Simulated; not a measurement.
# Al chain started as a zigzag: period, moment and channels by functional, part 2 of 2

How many channels does the Al chain started as a zigzag carry, and how sure is the answer?

DFT PBE, plane waves, PAW; relaxation of a chain's period (the session's first sound run).

So far, conductance of the lead as this run defines it (G₀): step 3 (the perfect wire, level PBE, cutoff 420 eV) 2.00; step 5 (the perfect wire, level RPBE, cutoff 420 eV) 2.00; step 7 (the perfect wire, level r2SCAN, cutoff 500 eV) 1.50. Also absolute moment (μB): step 6 (relaxation of atoms and period, cutoff 500 eV) 0.829.

In doubt: warnings of the run leave room for a lower electronic state (steps 2, 4, 6, 11), so energies may not be the lowest and differences between runs may mislead.

## (8) The relaxed wire

This step: DFT LDA, plane waves, PAW; relaxation of a chain's period.

The relaxation is repeated under another functional. LDA has no gradient terms and tends to overbind, so it marks the short end of the likely bond lengths.

File input.yaml:

```yaml
crystal:
  lattice:
    - [9.0, 0.0, 0.0]
    - [0.0, 7.5, 0.0]
    - [0.0, 0.0, 4.059793032]
  atoms:
    - { symbol: Al, position: [0.440038049, 0.5, 0.0], spin: 0.5 }
    - { symbol: Al, position: [0.559961951, 0.5, 0.5], spin: 0.5 }
magnetization:
  spin_polarized: true
kpoints:
  mp_grid: { grid: [1, 1, 20] }
scf:
  occupations: { method: fermi_dirac, width: 0.05 }
hamiltonian:
  xc: lda
relax:
  cell: { fix: [a, b, alpha, beta, gamma] }
  max_steps: 60
```

Command:

```
$ dft run input.yaml --threads 4 --pin off --max-ram 8192MiB --backend cpu --events-out ev --progress --plain --runs-dir out
```

Elapsed: 17 s, on 4 threads of Arm Neoverse V1, shared host; peak memory 0.43 GiB.

The steps of the relaxation:

```csv
step,energy less that of the first step (eV),largest force component (eV/Å),pressure (GPa),volume (Å³)
1,0.0000,1.4341,1.45,274.04
2,-0.2136,0.6711,0.65,280.21
3,-0.2881,0.2996,0.13,282.10
4,-0.3380,0.1502,-0.41,274.32
5,-0.4450,0.2753,-0.51,260.61
6,-0.5726,0.2117,-0.30,247.27
7,-0.7266,0.0858,-0.44,233.88
8,-0.8888,0.3361,-0.48,220.32
9,-1.1284,0.4621,-0.75,206.95
10,-1.4541,0.2753,-0.88,193.59
11,-1.7725,0.0668,-0.90,180.22
12,-2.0252,0.0216,-0.55,166.56
13,-1.6939,1.1665,3.69,153.43
14,-2.0336,0.1384,-0.20,163.93
15,-2.0360,0.0493,0.00,163.87
16,-2.0364,0.0043,-0.08,164.04
17*,-2.0355,0.0043,-0.09,164.04
```

Relaxation steps marked * repeat the geometry before them on a plane-wave basis chosen anew for their cell, so energy and pressure can jump there. Relaxation step 13 was tried and not accepted.

Forces are held to the 8 operations that the run works with; a distortion that breaks them can't arise in this run.

```csv
cell as run,before,after,change
c (Å),4.060,2.430,-40.1 %
```

The atoms that moved most (Å, along periodic axes as changes of fractional coordinates times the final cell, across vacuum about the mean position):

```csv
atom,dx,dy,dz,length
Al1,-0.640,0.000,0.000,0.640
Al2,0.640,0.000,0.000,0.640
```

The relaxed structure:

```xyz
2
Lattice="9.0000 0.0000 0.0000 0.0000 7.5000 0.0000 0.0000 0.0000 2.4303" Properties=species:S:1:pos:R:3
Al    3.3205    3.7500    0.0000
Al    5.6795    3.7500    1.2151
```

The cell's length comes to 2.430 Å, -1.1 % against the first run, with no moment. That is -40 % against the start, more than a small adjustment.

## (9) Bands of the perfect wire, level LDA, cutoff 420 eV

This step: DFT LDA, plane waves, PAW; channels and complex bands of a perfect chain.

The channels are counted again under LDA, at the period that it gave.

File input.yaml:

```yaml
crystal:
  lattice:
    - [9.0, 0.0, 0.0]
    - [0.0, 7.5, 0.0]
    - [0.0, 0.0, 2.4302764021]
  atoms:
    - { symbol: Al, position: [0.368945595, 0.5, 0.0] }
    - { symbol: Al, position: [0.631054405, 0.5, 0.5] }
kpoints:
  mp_grid: { grid: [1, 1, 33] }
  band_path: { path: ["Γ", Z], npoints: 60 }
scf:
  occupations: { method: fermi_dirac, width: 0.05 }
hamiltonian:
  xc: lda
output:
  transmission:
    e_range: [-2, 2]
    de: 0.035
    kmesh: [1, 1]
    reduced_basis: true
    leads: [[0, 0]]
  dos: { projected: true, e_range: [-6, 4] }
```

Wall time 13 s (4 threads); peak memory 0.5 GiB; 43 s of CPU time.

Table of open channels of the lead, one spin by energy, zero at the Fermi level:

```csv
energy (eV),"open channels of the lead, one spin"
-2.00,2
-1.90,2
-1.79,2
-1.69,2
-1.58,3
-1.48,1
-1.37,1
-1.23,2
-1.12,2
-1.02,2
-0.92,2
-0.81,2
-0.70,2
-0.60,2
-0.49,2
-0.39,2
-0.28,2
-0.18,2
-0.07,2
-0.01,2
0.07,2
0.17,2
0.28,2
0.38,2
0.48,2
0.59,4
0.69,4
0.80,4
0.91,4
1.01,5
1.11,5
1.22,5
1.36,5
1.47,5
1.57,5
1.68,5
1.78,5
1.89,5
1.99,5
```

At the computed energy nearest the Fermi level there are 2 channels a spin, and the thermal average gives 2.00 G₀.

## (10) Comparing the runs

Times are for 4 threads of Arm Neoverse V1, shared host. The series side by side:

```csv
no.,level,conductance of the lead as this run defines it (G₀),absolute moment (μB),time,memory (GiB)
1,PBE,2.000,0,17 s,0.55
2,RPBE,2.000,0,19 s,0.57
3,r2SCAN,1.500,0.8287,47 s,1.1
4,LDA,2.000,0,13 s,0.5
```

## (11) The relaxed wire, cutoff 544.228 eV

This step: DFT PBE, plane waves, norm-conserving; relaxation of a chain's period.

The same functional on other atomic datasets tests how far the result hangs on the treatment of the cores. Against the first PBE run of this kind, the cutoff is 544.228 eV against 420.

File input.yaml:

```yaml
crystal:
  lattice:
    - [9.0, 0.0, 0.0]
    - [0.0, 7.5, 0.0]
    - [0.0, 0.0, 4.059793032]
  atoms:
    - { symbol: Al, position: [0.440038049, 0.5, 0.0], spin: 0.5 }
    - { symbol: Al, position: [0.559961951, 0.5, 0.5], spin: 0.5 }
magnetization:
  spin_polarized: true
kpoints:
  mp_grid: { grid: [1, 1, 20] }
scf:
  occupations: { method: fermi_dirac, width: 0.05 }
hamiltonian:
  xc: pbe
  pseudopotentials: { kind: nc, accuracy: standard }
relax:
  cell: { fix: [a, b, alpha, beta, gamma] }
  max_steps: 60
```

Elapsed: 32 s, on 4 threads; peak memory 0.56 GiB; 2.1 min of CPU time.

The cell's length comes to 2.455 Å, -0.0 % against the first run, with no moment. That is -40 % against the start, more than a small adjustment.

## (12) Relaxation of atoms and period

This step: DFT PBE, plane waves, PAW; relaxation of a chain's period.

No moment formed, so a run without spin should agree; this checks it and saves time.

input.yaml, the sections that differ from step 11:

```yaml
crystal:
  lattice:
    - [9.0, 0.0, 0.0]
    - [0.0, 7.5, 0.0]
    - [0.0, 0.0, 4.059793032]
  atoms:
    - { symbol: Al, position: [0.440038049, 0.5, 0.0] }
    - { symbol: Al, position: [0.559961951, 0.5, 0.5] }
hamiltonian:
  xc: pbe
# kpoints, scf, relax: as in step 11
# magnetization: removed
```

It took 9.5 s on 4 threads; peak memory 0.42 GiB; 34 s of CPU time.

The cell's length comes to 2.456 Å, +0.0 % against the first run, with spin left out. That is -39 % against the start, more than a small adjustment.

## (13) Comparing the runs

Times are for 4 threads of Arm Neoverse V1, shared host. The series side by side:

```csv
no.,level,cell length along the wire (Å),absolute moment (μB),time,memory (GiB)
1,PBE,2.456,0,27 s,0.46
2,RPBE,2.470,0,29 s,0.47
3,r2SCAN,4.734,0.8291,2.1 min,1.2
4,LDA,2.430,0,17 s,0.43
5,"PBE, NC files",2.455,0,32 s,0.56
6,"PBE, no spin",2.456,0,9.5 s,0.42
```

## (14) Two-component spinors

This step: DFT PBE, plane waves, fully relativistic PAW; channels of a perfect chain with spin-orbit coupling.

Spin-orbit coupling mixes the spins and splits bands that cross or touch without it, so it can open or close channels. Fully relativistic datasets take the place of the scalar ones. The window is narrow, since spinor matrices are twice as large.

File input.yaml:

```yaml
crystal:
  lattice:
    - [9.0, 0.0, 0.0]
    - [0.0, 7.5, 0.0]
    - [0.0, 0.0, 2.456487142]
  atoms:
    - { symbol: Al, position: [0.36664944, 0.5, 0.0] }
    - { symbol: Al, position: [0.63335056, 0.5, 0.5] }
kpoints:
  mp_grid: { grid: [1, 1, 33] }
  band_path: { path: ["Γ", Z], npoints: 60 }
scf:
  occupations: { method: fermi_dirac, width: 0.05 }
hamiltonian:
  xc: pbe
  pseudopotentials: { kind: paw_fr }
output:
  transmission:
    e_range: [-0.42, 0.42]
    de: 0.035
    kmesh: [1, 1]
    reduced_basis: false
    leads: [[0, 0]]
magnetization:
  noncollinear: true
  spin_orbit: true
```

It took 7.2 min on 4 threads; peak memory 4 GiB.

Numbers from this step:

- energy at zero smearing: -1072.8289 eV
- channels at the energy nearest the Fermi level, both spins: 4

The open channels of the lead, both spins stays at 4 for energy from -0.42 to 0.42 eV.

The slowest values at each energy, most degenerate partners merged, listed up to 1.5 1/Å. Im kz of the slowest decaying states against energy, zero at the Fermi level:

```csv
energy (eV),decay 1 (Å⁻¹),decay 2 (Å⁻¹),decay 3 (Å⁻¹),decay 4 (Å⁻¹)
-0.420,0.114,0.618,0.922,1.06
-0.385,0.113,0.610,0.917,1.05
-0.350,0.112,0.602,0.912,1.05
-0.315,0.111,0.593,0.907,1.04
-0.280,0.110,0.585,0.902,1.04
-0.245,0.109,0.576,0.897,1.03
-0.210,0.107,0.568,0.892,1.03
-0.175,0.105,0.559,0.887,1.03
-0.140,0.104,0.550,0.881,1.02
-0.105,0.102,0.541,0.876,1.02
-0.070,0.0994,0.532,0.871,1.01
-0.035,0.0971,0.522,0.866,1.01
0.000,0.0945,0.513,0.860,1.00
0.035,0.0916,0.503,0.855,0.998
0.070,0.0886,0.493,0.849,0.993
0.105,0.0852,0.483,0.844,0.988
0.140,0.0815,0.473,0.839,0.983
0.175,0.0775,0.462,0.833,0.978
0.210,0.0731,0.451,0.827,0.974
0.245,0.0681,0.440,0.822,0.969
0.280,0.0626,0.429,0.816,0.964
0.315,0.0563,0.417,0.811,0.959
0.350,0.0489,0.405,0.805,0.954
0.385,0.0398,0.393,0.799,0.949
0.420,0.0274,0.380,0.793,0.944
```

Electronic bands along the path, in eV, zero at the Fermi level:

```csv
point,band 3,band 4,band 5,band 6,band 7,band 8,band 9,band 10
Γ,-5.05,-5.05,-1.51,-1.51,-1.35,-1.35,0.93,0.93
halfway,-3.59,-3.59,-0.05,-0.05,0.08,0.08,2.37,2.37
Z,-2.47,-2.47,1.17,1.17,1.17,1.17,4.29,4.29
```

At the computed energy nearest the Fermi level there are 4 spinor channels, and the thermal average gives 2.00 G₀.

## (15) A repeat with changed settings: hamiltonian.dispersion = "d3bjatm"

This step: DFT PBE, plane waves, PAW; channels and complex bands of a perfect chain; changed: hamiltonian.dispersion = "d3bjatm".

The atoms of the run on the perfect lead (PBE) are kept and the input is varied, to see whether the result depends on it. The ELF is not written this time.

input.yaml, the sections that differ from step 14:

```yaml
hamiltonian:
  xc: pbe
  dispersion: d3bjatm
output:
  transmission:
    e_range: [-2, 2]
    de: 0.035
    kmesh: [1, 1]
    reduced_basis: true
    leads: [[0, 0]]
  dos: { projected: true, e_range: [-6, 4] }
  write_potential: true
  write_density: true
  volumetric_format: npy
# crystal, kpoints, scf: as in step 14
# magnetization: removed
```

Elapsed: 17 s, on 4 threads; peak memory 0.56 GiB; 60 s of CPU time.

This step gave:

```
energy at zero smearing : -1072.9663 eV
```

The open channels of the lead, one spin by energy, zero at the Fermi level:

energy (eV), open channels of the lead, one spin and a bar from the least value:
```
   -2.000       2.00 ########
   -1.790       2.00 ########
   -1.615       2.00 ########
   -1.405       1.00 
   -1.195       2.00 ########
   -0.985       2.00 ########
   -0.810       2.00 ########
   -0.600       2.00 ########
   -0.390       2.00 ########
   -0.215       2.00 ########
   -0.005       2.00 ########
    0.205       2.00 ########
    0.415       2.00 ########
    0.590       4.00 ######################
    0.800       4.00 ######################
    1.010       5.00 ##############################
    1.185       5.00 ##############################
    1.395       5.00 ##############################
    1.605       5.00 ##############################
    1.815       5.00 ##############################
```

It took 17 s against 17 s for the run it varies, and the conductance is 2.00 G₀ against 2.00 G₀.

The channels at the energy nearest the Fermi level, one spin and conductance of the lead as this run defines it stay within 0.2 % plus 0.001 of the run it varies.

## (16) Results

```
cell length, PBE                      : 2.456 Å
cell length, RPBE                     : 2.470 Å
cell length, r2SCAN                   : 4.734 Å
cell length, LDA                      : 2.430 Å
cell length, PBE, NC files            : 2.455 Å
cell length, PBE, no spin             : 2.456 Å
conductance, PBE                      : 2.00 G₀
conductance, RPBE                     : 2.00 G₀
conductance, r2SCAN                   : 1.50 G₀
absolute moment, r2SCAN               : 0.829 μB
conductance, LDA                      : 2.00 G₀
conductance, with spin-orbit coupling : 2.00 G₀
```

Under PBE the cell's length is 2.46 Å, no moment survives, and it is a metal with 2 channels a spin next to the Fermi level, 2.00 G₀ at 300 K (1.50 to 2.00 over the functionals). The cell's length spans 94.8 % over the functionals, shortest under LDA and longest under r2SCAN. A spread this wide means that the runs ended in unlike minima, not that one bond stretched. A perfect wire passes every open channel, so the conductance counts half a G₀ for each forward-moving state at the Fermi level, spin by spin. The functionals disagree on magnetism: the relaxation keeps a moment under r2SCAN (0.83 μB) and loses it under PBE, RPBE and LDA. At the relaxed period it forms two rows 2.40 Å apart, with 2.70 Å between atoms of unlike rows and 2.46 Å along a row: a strip of triangles. Transport is coherent and elastic here: the atoms are frozen, so scattering by vibrations plays no part. No search over magnetic orders was made; another may lie lower.

[Logs are printed without paths, hosts, clocks, repeated set-up lines and the standing remarks that a program may print on its own settings, such as how far it seeks lower states.]

[Hosts, paths, dates, database ids (printed as entryN), source tags and the programs' standing remarks are cut or masked in the printed files.]
